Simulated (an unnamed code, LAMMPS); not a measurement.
# Gaps and forces of glassy 72SiO2-6Al2O3-22SrO (mol %) (93 atoms) up the ladder of functionals, part 3 of 3

Aim: see how levels and forces of glassy 72SiO2-6Al2O3-22SrO (mol %) (93 atoms) change from semilocal to hybrid functionals, and at what cost.

unnamed code; Kohn-Sham DFT, PBE, PAW (set soft_2), plane waves.

The cell: 23 Si, 4 Al, 7 Sr and 59 O. The quench rate of 10 K/ps far exceeds what a furnace or splat quench reaches. The starting topology of bonds comes from the classical model. The Brillouin zone is sampled at Γ only, in a cell whose shortest periodic width is 11 Å.

So far. Step 7 (Functional PBE0): Forces differ from the reference by 176 meV/Å r.m.s., 20 % of their size; the pressure by -4.3 GPa and the gap by +2.3 eV. It took 5.7 min and 16 cycles; the reference's time can't be set against it, since the two runs asked for unlike analyses. Step 8 (Functional PBEsol): Forces differ from the reference by 53 meV/Å r.m.s., 6.1 % of their size; the pressure by -2.7 GPa and the gap by -0.063 eV.

## Step 9: Functional B3LYP

B3LYP mixes in a fifth of exact exchange at all ranges, with LYP correlation.

This step: Kohn-Sham DFT, B3LYP, PAW (set soft_2), plane waves (unnamed code).

Contents of input.yaml:

```yaml
crystal:
  lattice:
    - [11.07404, 0.0, 0.0]
    - [0.0, 11.07404, 0.0]
    - [0.0, 0.0, 11.07404]
  atoms:
    [... the 93 atom lines of step 3 ...]
kpoints:
  mp_grid: { grid: [1, 1, 1] }
hamiltonian:
  xc: b3lyp
scf:
  occupations: { method: fermi_dirac, width: 0.05 }
output:
  forces: true
  stress: true
  populations: true
  dos:
    method: { smearing: { sigma: 0.08 } }
    de: 0.1
    projected: { site_lists: { Al: [Al], O: [O], Si: [Si], Sr: [Sr] } }
  eigenvalues: true
```

Command:

```sh
$ dft run input.yaml --threads 4 --pin off --max-ram 8192MiB --backend cpu --events-out ev --progress --plain --runs-dir out
```

Numbers of over 12 decimals in the logs are rounded to 6 here.

What it wrote:

```text
[...]
Crystal: 93 atoms, lattice volume = 1358.058 Å³
Basis set: ecut = 420 eV, 26745 PW (Γ), exchange–correlation on 150×150×150 points (8 copies of the dense FFT grid, shifted against one another)
Bands: 357, of which v1, the nominal top of the filled ones, is band 264 counted from 1 (263 counted from 0)
Symmetry: 1 space group operations
[...]
k-points: 1
[...]
SCF iter   1: F=—  HF=-75450.703097 eV  |F-HF|=—  |Δ(HF+E_count)|=         —  Δρ=1.34e-2  dr2=1.52e0  ethr=1.77e-3  ⟨swp⟩=14.0  Hψ=2662  notcnv=0  reapply=1
[...]
SCF iter   4: F=—  HF=-75450.322225 eV  |F-HF|=—  |Δ(HF+E_count)|=   7.88e-4  Δρ=6.72e-4  dr2=2.60e-3  ethr=1.92e-6  ⟨swp⟩=4.0  Hψ=699  notcnv=0
SCF iter   5: F=-75450.322900 eV  HF=-75450.323029 eV  |F-HF|=1.29e-4  |Δ(HF+E_count)|=   8.05e-4  Δρ=1.51e-4  dr2=2.44e-4  ethr=4.92e-7  ⟨swp⟩=4.0  Hψ=780  notcnv=0
SCF 1 stopped early in 5 iterations: F = -75450.322900 eV  dr2 = 2.44e-4
[...]
Frozen-core exchange: fock
SCF iter   1: F=—  HF=-75500.640908 eV  |F-HF|=—  |Δ(HF+E_count)|=         —  Δρ=5.24e-3  dr2=3.82e-1  ethr=4.62e-7  ⟨swp⟩=16.0  Hψ=2098  notcnv=0
[...]
SCF iter   6: F=—  HF=-75500.611399 eV  |F-HF|=—  |Δ(HF+E_count)|=   1.25e-3  Δρ=1.26e-4  dr2=1.78e-4  ethr=7.02e-9  ⟨swp⟩=7.0  Hψ=1300  notcnv=0
SCF iter   7: F=-75500.611346 eV  HF=-75500.611348 eV  |F-HF|=2.15e-6  |Δ(HF+E_count)|=   5.12e-5  Δρ=2.11e-5  dr2=5.46e-6  ethr=7.02e-9  ⟨swp⟩=4.0  Hψ=1024  notcnv=0
SCF 2 stopped early in 7 iterations: F = -75500.611346 eV  dr2 = 5.46e-6
[...]
hybrid outer 1: dexx = +1.224e-1 eV, tail = 8.72e-5 eV
Frozen-core exchange: fock
SCF iter   1: F=—  HF=-75500.610527 eV  |F-HF|=—  |Δ(HF+E_count)|=         —  Δρ=2.35e-5  dr2=3.97e-6  ethr=8.26e-8  ⟨swp⟩=18.0  Hψ=1210  notcnv=0
[...]
SCF iter   5: F=-75500.610527 eV  HF=-75500.610527 eV  |F-HF|=3.49e-10  |Δ(HF+E_count)|=   3.26e-9  Δρ=2.75e-7  dr2=1.85e-9  ethr=2.82e-12 (applied; sched 2.20e-12)  ⟨swp⟩=5.0  Hψ=726  notcnv=0  defer=12
SCF 3 converged in 5 iterations: F = -75500.610527 eV  dr2 = 1.85e-9
[...]
Free energy (F): -75500.610527 eV
Frozen-core exchange: fock
[...]
Internal energy: -75500.610527 eV  (E = F + TS)
E sigma→0 (E₀):  -75500.610527 eV
Fermi energy:    5.688667 eV
[...]
Σ components = -75500.610527   (vs F -75500.610527, Δ=0.00e0)
--- Forces (eV/Å), atoms counted from 1 ---
  atom   1  Si    -0.19344579    -1.46576583     0.00374509
  atom   2  Si     0.49734192     0.31755860     1.34347726
  atom   3  Si    -1.85096977     0.19159542    -0.51324520
  atom   4  Si    -0.75034651     0.59773074     0.33598468
[...]
atom  93  O     -0.27796780     0.11809120     0.45008148
  max |Σ_I F_I| component: 1.99e-4 eV/Å
--- Stress (GPa, compression-positive) ---
        3.033910      -0.193651       0.422508
       -0.193653       1.145000       1.544801
        0.422519       1.544804       0.023109
  P = ⅓ Tr σ = 1.4007 GPa (14.007 kbar)
--- Band table (eV) ---
[...]
--- Löwdin populations: 93 sites ---
  site symbol       q [e]
     0     Si      2.2344
     1     Si      2.1932
     2     Si      2.2323
[...]
92      O      6.9041
  spilling = 0.012665 (of n_electrons = 528.000000)
```

The job ended after 5.4 min (4 threads of Arm Neoverse V1, shared host; peak memory 4.1 GiB).

Forces differ from the reference by 162 meV/Å r.m.s., 19 % of their size; the pressure by -2.7 GPa and the gap by +1.9 eV. It took 5.4 min and 17 cycles; the reference's time can't be set against it, since the two runs asked for unlike analyses.

## Step 10: What each setting buys

Differences are against the plane-wave reference (Kohn-Sham DFT, PBE, PAW (set soft_2), plane waves), whose r.m.s. force component is 0.870 eV/Å. Times are for 4 threads of Arm Neoverse V1, shared host. The reference's time includes grids, which some other runs skip.

```csv
run,"Δ force, r.m.s. (meV/Å)",share of r.m.s. force (%),Δ pressure (GPa),Δ gap (eV),cycles,time,host memory (GiB)
reference,-,-,-,-,9,25 s,1.7
functional HSE06,173,19.8,-4.16,1.56,16,5.7 min,4.0
functional r2SCAN (500 eV),142,16.3,-4.20,0.520,9,58 s,3.5
functional LDA,163,18.7,-6.54,-0.199,10,23 s,1.6
functional PBE0,176,20.2,-4.25,2.33,16,5.7 min,4.1
functional PBEsol,53.2,6.12,-2.66,-0.0632,10,24 s,1.7
functional B3LYP,162,18.6,-2.65,1.88,17,5.4 min,4.1
```

## Step 11: What the reference run shows

The comparisons rest on this run, so its electronic structure is set out here.

Length of the force by element:

```csv
element,coordination,atoms,mean length of the force (eV/Å),spread,least,most
Al,all,4,0.789,0.254,0.386,1.09
O,all,59,1.46,0.708,0.337,3.15
Si,all,23,1.37,0.523,0.525,2.79
Sr,all,7,0.705,0.300,0.166,1.11
```

Löwdin charges by element (they lack the spilled electrons, 0.074 e an atom on average):

```csv
element,coordination,atoms,mean charge (e),spread,least,most
Al,all,4,1.35,0.0229,1.34,1.39
O,all,59,-0.864,0.0774,-1.04,-0.766
Si,all,23,1.73,0.0459,1.64,1.79
Sr,all,7,1.80,0.0163,1.77,1.82
```

Density of states as counts of states in windows of 1 eV (from the Fermi level), total and the larger projections:

```csv
from (eV),to (eV),total,O p,Si p,Sr p
-18,-17,30.6,0.5,0.6,24.8
-17,-13,0.0,0.0,0.0,0.0
-13,-12,2.5,1.7,0.1,0.0
-12,-11,9.8,6.6,0.5,0.0
-11,-10,13.5,9.4,1.2,0.0
-10,-9,18.2,13.4,2.4,0.0
-9,-8,29.9,23.1,4.9,0.0
-8,-7,19.9,15.7,2.3,0.0
-7,-6,42.8,35.8,3.3,0.1
-6,-5,58.6,51.9,2.8,0.1
-5,-4,66.5,61.7,1.8,0.1
-4,-3,58.8,55.6,1.2,0.1
-3,-2,27.8,26.6,0.4,0.0
-2,-1,5.7,5.4,0.1,0.0
-1,1,0.0,0.0,0.0,0.0
1,2,2.0,0.0,0.0,0.0
2,3,8.6,0.5,0.5,0.0
3,4,27.2,1.3,3.1,0.0
4,5,36.4,1.9,5.1,0.0
```

The curve was stored every 0.100 eV, coarse against its broadening of 0.08 eV, so these counts are rough.

Between -26 and -18 eV lie 129 more states.

The levels nearest the highest filled one (over half full), pooled over k-points and spins:

```csv
level less the highest filled one (eV),occupation
-0.941,2
-0.905,2
-0.692,2
-0.514,2
-0.448,2
0,2
2.96,0
3.97,0
4.07,0
4.21,0
4.36,0
4.44,0
```

Electrostatic potential energy in the bc plane at fractional x = 0.728, with atoms of Si and Sr and O within 0.2 Å of it. With pseudopotentials it is smooth inside the atoms' cores, unlike the true potential.

Values in eV, 13 rows by 16 columns, each cell a mean:
```
 -9   1   2 -19 -15 -14 -26  -3   9   9   8   9  10   9   6 -10
 -9   3   9  10   9   6  -6 -34  -3   7   7   8  10   9   1 -10
 -9 -10   6  10  10  11   9  -1   7   7   6   7   5 -21 -13  -9
  5 -10   3   9  10  11  11  10   9   8   8   6  -2 -27  -8   5
 10  10   8   7   7   9   9   9   9   9   2   0 -16 -22   2   9
 10  10  10   5 -10  -7  -3   6   9   8   3   4   1 -18 -20   7
  6   9  10   8  -8 -43 -35   1   7   7   7   9   9 -11 -23   0
-22 -29   5   5 -14 -23 -12   5   8   8   8   9  10   8   1  -3
 -4 -12  -2  -4 -35 -12   7   8   8   6   5   6   8   9   8   7
  9   7   3   4   5   8   9   9   6  -5 -24 -12   5   9  11  10
  8   5   4   7   8   9   7   4   5 -22 -46 -36   1   8  10   9
 -1 -29 -27   1   8   8 -17 -34   4  -1 -16  -7   5   8   8   8
-14 -34 -33 -22 -12  -8 -19  -5   9   8   7   8   9   8   7  -7
```
Columns run along b (11.1 Å; values clipped at the 3rd and 97th percentile), rows up along c (11.1 Å). Atoms in or near the plane, at fractional coordinates: Si at (0.11, 0.06), Si at (0.36, 0.48), Sr at (0.66, 0.19), O at (0.44, 0.10), O at (0.28, 0.35), O at (0.85, 0.76), O at (0.88, 0.53), O at (0.06, 0.39), O at (0.23, 0.99), O at (0.46, 0.87).

Valence density in the bc plane at fractional x = 0.728, with atoms of Si and Sr and O within 0.2 Å of it. It is the smooth field of the valence electrons, not physical close to the nuclei.

Values in e/Å³, 13 rows by 16 columns, each cell a mean:
```
1.3 0.2 0.4 2.9 2.2 0.4 0.5 0.8 0.2 0.0 0.0 0.1 0.1 0.1 0.2 1.5
0.2 0.1 0.1 0.1 0.1 0.1 1.3 4.7 1.2 0.1 0.0 0.0 0.1 0.1 0.2 0.2
0.5 1.5 0.6 0.1 0.0 0.0 0.4 1.2 0.4 0.0 0.0 0.0 0.5 3.1 1.7 0.2
0.5 1.8 0.8 0.1 0.0 0.0 0.0 0.0 0.0 0.0 0.1 0.1 0.6 3.1 1.5 0.2
0.1 0.1 0.1 0.3 0.4 0.1 0.0 0.0 0.0 0.1 0.8 0.7 0.3 0.5 0.3 0.1
0.0 0.0 0.1 0.6 1.5 0.5 0.2 0.1 0.1 0.1 0.7 0.5 0.3 2.2 3.0 0.4
0.3 0.3 0.1 0.2 0.4 0.2 0.3 0.5 0.3 0.1 0.1 0.1 0.2 2.1 3.2 0.5
2.9 4.0 0.5 0.4 1.8 1.0 0.3 0.3 0.1 0.0 0.0 0.0 0.0 0.1 0.3 0.4
1.3 1.9 0.4 0.9 4.7 2.0 0.1 0.0 0.0 0.0 0.1 0.0 0.0 0.1 0.1 0.2
0.1 0.2 0.2 0.2 0.4 0.2 0.0 0.0 0.0 0.4 1.3 0.7 0.1 0.1 0.1 0.1
0.1 0.3 0.4 0.1 0.0 0.1 0.4 0.7 0.2 1.2 2.4 1.9 0.2 0.0 0.0 0.0
0.2 0.3 0.3 0.2 0.1 0.2 2.6 4.7 0.6 0.3 0.9 0.5 0.1 0.0 0.0 0.1
1.4 0.3 0.6 2.7 2.0 0.4 0.9 1.1 0.2 0.0 0.1 0.1 0.2 0.1 0.2 1.4
```
Columns run along b (11.1 Å), rows up along c (11.1 Å). Atoms in or near the plane, at fractional coordinates: Si at (0.11, 0.06), Si at (0.36, 0.48), Sr at (0.66, 0.19), O at (0.44, 0.10), O at (0.28, 0.35), O at (0.85, 0.76), O at (0.88, 0.53), O at (0.06, 0.39), O at (0.23, 0.99), O at (0.46, 0.87).

Forces differ by site in this geometry: O atoms with 3 neighbours bear 1.8 eV/Å on average, against 1.2 eV/Å for those with 2. Mean Löwdin charges: Al +1.35, O -0.86, Si +1.73, Sr +1.80 e (they miss 1.3 % of the electrons, so they add up to more than the cell's charge).

## Step 12: Local order

Bonds and neighbours are counted at the geometry of the runs.

Density 2.83 g/cm³, 14.60 Å³ an atom.

g(r), total and by pair (bins of 0.2 Å):

```csv
r (Å),total,O-O,O-Si,O-Sr,O-Al,Si-Si,Si-Sr
1.50,1.93,0.00,6.15,0.00,0.00,0.00,0.00
1.70,3.07,0.00,7.99,0.00,10.50,0.00,0.00
1.90,0.07,0.00,0.00,0.00,1.31,0.00,0.00
2.10,0.00,0.00,0.00,0.00,0.00,0.00,0.00
2.30,0.00,0.00,0.00,0.00,0.00,0.00,0.00
2.50,1.31,2.67,0.00,2.44,0.00,0.00,0.00
2.70,1.69,3.60,0.00,2.56,0.00,0.00,0.00
2.90,0.64,1.07,0.05,1.24,0.00,0.71,0.00
3.10,0.88,0.78,0.21,0.96,0.00,5.26,0.00
3.30,0.75,0.57,0.54,0.49,1.06,0.98,2.17
3.50,0.72,0.43,1.17,0.42,1.48,0.00,1.66
3.70,1.04,0.59,1.43,1.07,1.70,0.14,3.65
3.90,1.25,0.71,1.93,1.04,1.51,0.27,2.67
4.10,1.21,0.83,1.69,0.78,1.62,1.44,0.81
4.30,1.18,0.81,1.65,1.14,2.23,0.77,0.37
4.50,1.02,1.12,0.83,1.28,1.02,1.01,0.49
4.70,0.94,1.29,0.49,1.01,0.52,1.11,1.06
4.90,0.95,1.25,0.58,1.41,0.47,0.85,0.99
5.10,1.13,1.46,0.75,1.87,0.44,0.78,0.76
5.30,0.98,1.18,0.69,0.97,0.97,1.39,0.95
```

Bonds by pair of elements; cutoffs follow the first minimum of g(r), held within bounds set by covalent radii, and pairs that aren't listed don't count as bonded:

```csv
pair A-B,cutoff (Å),bonds,mean length (Å),spread (Å),shortest (Å),B about A,A about B
O-Si,2.12,92,1.61,0.042,1.53,1.56,4
O-Sr,3.05,35,2.69,0.161,2.45,0.593,5
O-Al,2.27,16,1.76,0.056,1.70,0.271,4
```

The cutoff for O-Sr falls short of the minimum of g(r), so counts run low and odd coordinations can be artefacts.

How many atoms have how many bonded neighbours:

```csv
element,mean,2,3,4,5,6
Al,4,0,0,4,0,0
O,2.42,35,23,1,0,0
Si,4,0,0,23,0,0
Sr,5,0,1,1,2,3
```

Oxygen atoms by the number of network formers (Si, P, Ge, B, Al, As, Ga) bound to them:

```csv
network formers bound to O,O atoms,per cent
0,0,0
1,11,18.6
2,47,79.7
3,1,1.7
```

Network units: each former by its oxygen neighbours and how many of them bridge to another former:

```csv
former,O neighbours,bridging O,atoms
Si,4,2,2
Si,4,3,7
Si,4,4,14
Al,4,4,4
```

Rings of the network by King's shortest-path rule, up to 12 atoms, one path for each pair of neighbours; H, halogens, alkali and alkaline-earth atoms are left out, and the last column divides by all other atoms, bonded or not:

```csv
ring size (atoms),rings,per network atom
8,5,0.058
10,5,0.058
12,10,0.116
```

For some of the pairs, g(r) has its first main peak near 2.6 Å (O-O), 1.6 Å (O-Si), 2.6 Å (O-Sr), 1.8 Å (O-Al) and 3.1 Å (Si-Si). 80 % of the oxygens bridge two formers (Si and Al) and 19 % are non-bridging; 2 % join three. The commonest Si unit has 4 oxygens, 4 of them shared with other formers (14 of 23 atoms). Rings of 12 atoms are the most common (50 % of those counted); sizes run from 8 to 12, where the search stops.

The surroundings of O68, which bears the longest force, nearest first, numbered as they follow in the input and with coordinates relative to it.

```csv
atom,x,y,z,distance (Å),bonds,Löwdin charge (e),Fx,Fy,Fz (eV/Å)
O68,0.00,0.00,0.00,0.00,3,-1.02,3.14,-0.25,-0.08
Si3,-1.53,-0.03,-0.16,1.53,4,1.70,-1.95,0.11,-0.56
Sr29,2.18,1.01,-0.53,2.46,5,1.81,-0.13,-0.09,-0.05
O53,-2.07,-1.38,0.60,2.56,3,-0.83,-0.21,-0.83,-0.17
Sr32,0.44,-2.55,-0.49,2.63,6,1.81,0.27,0.38,-1.01
O84,-2.28,1.20,0.55,2.64,2,-0.83,0.22,0.25,1.72
O59,-2.06,0.06,-1.68,2.66,2,-0.81,0.30,0.11,-0.51
O38,2.46,-1.36,-1.48,3.18,3,-1.04,-1.31,1.11,2.16
```

The column of bonds counts only the pairs O-Si within 2.12 Å, O-Sr within 3.05 Å, O-Al within 2.27 Å; other neighbours, such as metal atoms beside each other in a compound, aren't counted, and periodic images can show an atom twice.

## Step 13: Outcome

| Item | Value |
| --- | --- |
| free energy per atom | -808.2909 eV/atom |
| pressure | 4.054 GPa |
| r.m.s. force component | 0.8701 eV/Å |
| gap (highest filled to lowest empty level) | 2.962 eV |
| wall time of the 7 DFT runs | 19 min |

What this shows: In order of size, the gap is 2.76 eV (LDA), 2.90 eV (PBEsol), 2.96 eV (PBE), 3.48 eV (r2SCAN), 4.53 eV (HSE06), 4.84 eV (B3LYP) and 5.29 eV (PBE0). Among the changes of functional, dispersion, potentials or spin set against this reference, functional PBE0 moves the forces most, by 176 meV/Å r.m.s. (20 %). The gap changes by +1.56 eV with HSE06.

Between filled and empty levels lie 2.96 eV (at Γ alone); a semilocal functional tends to put such gaps too low. In a disordered cell it changes from sample to sample, and tail or defect levels can set it. Forces differ by site in this geometry: O atoms with 3 neighbours bear 1.8 eV/Å on average, against 1.2 eV/Å for those with 2. 80 % of the oxygens bridge two formers (Si and Al) and 19 % are non-bridging; 2 % join three.

**Limits.** The geometry was minimised with a classical potential after classical dynamics and isn't relaxed at this level: its force components are 0.87 eV/Å r.m.s. The pressure of 4.1 GPa belongs to a cell and atoms that aren't relaxed at this level.

[Logs are printed without paths, hosts, clocks, repeated set-up lines and the standing remarks that a program may print on its own settings, such as how far it seeks lower states.]

[Hosts, paths, dates, database ids (printed as entryN), source tags and the programs' standing remarks are cut or masked in the printed files.]
